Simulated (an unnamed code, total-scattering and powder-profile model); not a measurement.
**What does this PDF say?**

The sample is crystalline InSb2N. Simulated PDF in the usual small-box form: Gaussian pair peaks weighted by bi bj/⟨b⟩² (atomic numbers for X-rays), the baseline −4πρ₀r, resolution damping and a Fourier cut at Qmax. Settings: X-ray weights (bi = Z), Uiso Sb 0.0029, In 0.0027, N 0.0046 Å², Qmax 18 Å⁻¹, Qdamp 0.03 Å⁻¹, Qbroad 0.017 Å⁻¹, δ₂ 2 Å², r up to 8.0 Å.

```text
 0.90  -0.58   1.00  -0.60   1.10  -0.61   1.20  -0.74
 1.30  -0.82   1.40  -0.78   1.50  -0.88   1.60  -1.03
 1.70  -1.00   1.80  -1.00   1.90  -1.20   2.00  -1.23
 2.10  -1.16   2.20  -1.35   2.30  -1.25   2.40  -0.37
 2.50  -0.07   2.60  -1.24   2.70  -2.01   2.80  -1.33
 2.90  -1.44   3.00  -2.67   3.10  -0.99   3.20   4.65
 3.30   8.71   3.40   7.52   3.50   4.56   3.60   3.06
 3.70   1.23   3.80  -1.66   3.90  -2.77   4.00  -1.71
 4.10  -1.45   4.20  -2.42   4.30  -2.51   4.40  -2.22
 4.50  -2.98   4.60  -2.76   4.70   0.34   4.80   3.28
 4.90   2.33   5.00  -1.04   5.10  -2.81   5.20  -2.25
 5.30  -1.82   5.40  -2.88   5.50  -3.30   5.60   0.13
 5.70   6.49   5.80   9.92   5.90   6.71   6.00   0.72
 6.10  -2.54   6.20  -3.25   6.30  -3.86   6.40  -3.25
 6.50  -0.12   6.60   2.75   6.70   3.07   6.80   2.68
 6.90   2.58   7.00   0.42   7.10  -3.72   7.20  -5.23
 7.30  -1.89   7.40   2.32   7.50   2.81   7.60  -0.21
 7.70  -3.44   7.80  -4.78   7.90  -4.46   8.00  -2.83
```
(pairs of r in Å and G in Å⁻²)

**Question.** Assign the peaks at low r and give the coordination.

| maximum (Å) | G (Å⁻²) | heaviest pairs near it |
| --- | --- | --- |
| 2.47 | 0.0 | Sb–N 2.458 Å, 3 per Sb on average |
| 3.32 | 8.9 | Sb–Sb 3.288 Å, 6 per Sb on average; In–In 3.288 Å, 6 per In on average |
| 4.07 | -1.4 | Sb–N 4.105 Å, 3 per Sb on average |

Weights bi bj/⟨b⟩² an atom pair: Sb–Sb 1.67, Sb–In 1.60, Sb–N 0.23, In–In 1.54, In–N 0.22, N–N 0.03.

Further pairs under 3.3 Å, not among the heaviest above: N–N 3.288 Å, 6 per N.

Some elements scatter nearly alike (Sb and In), so their split among the neighbours comes from the model, not from G(r).

Below the shortest distance G follows −4πρ₀r with ρ₀ = 0.0476 Å⁻³, a slope of -0.598 Å⁻³. The cut at Qmax adds ripples of period 2π/Qmax = 0.35 Å.

The structure:

Space group P6_3/mmc (no. 194), a = 3.2878 Å, c = 17.9508 Å.

| site | atom | x | y | z |
| --- | --- | --- | --- | --- |
| 4f | Sb | 2/3 | 1/3 | 0.5870 |
| 2d | In | 1/3 | 2/3 | 3/4 |
| 2a | N | 0 | 0 | 1/2 |

A made-up structure: cell and coordinates come from a r2SCAN relaxation of a made-up starting structure.

Run time: 59 s on 4 threads of Intel Xeon 6975P-C (Granite Rapids), shared host (unnamed code, cell relaxation, r2SCAN, InSb2N, 8 atoms, k-mesh 9×9×2, cutoff 500 eV).

[Logs are printed without paths, hosts, clocks, repeated set-up lines and the standing remarks that a program may print on its own settings, such as how far it seeks lower states.]

[A formula made up here can match a known compound.]
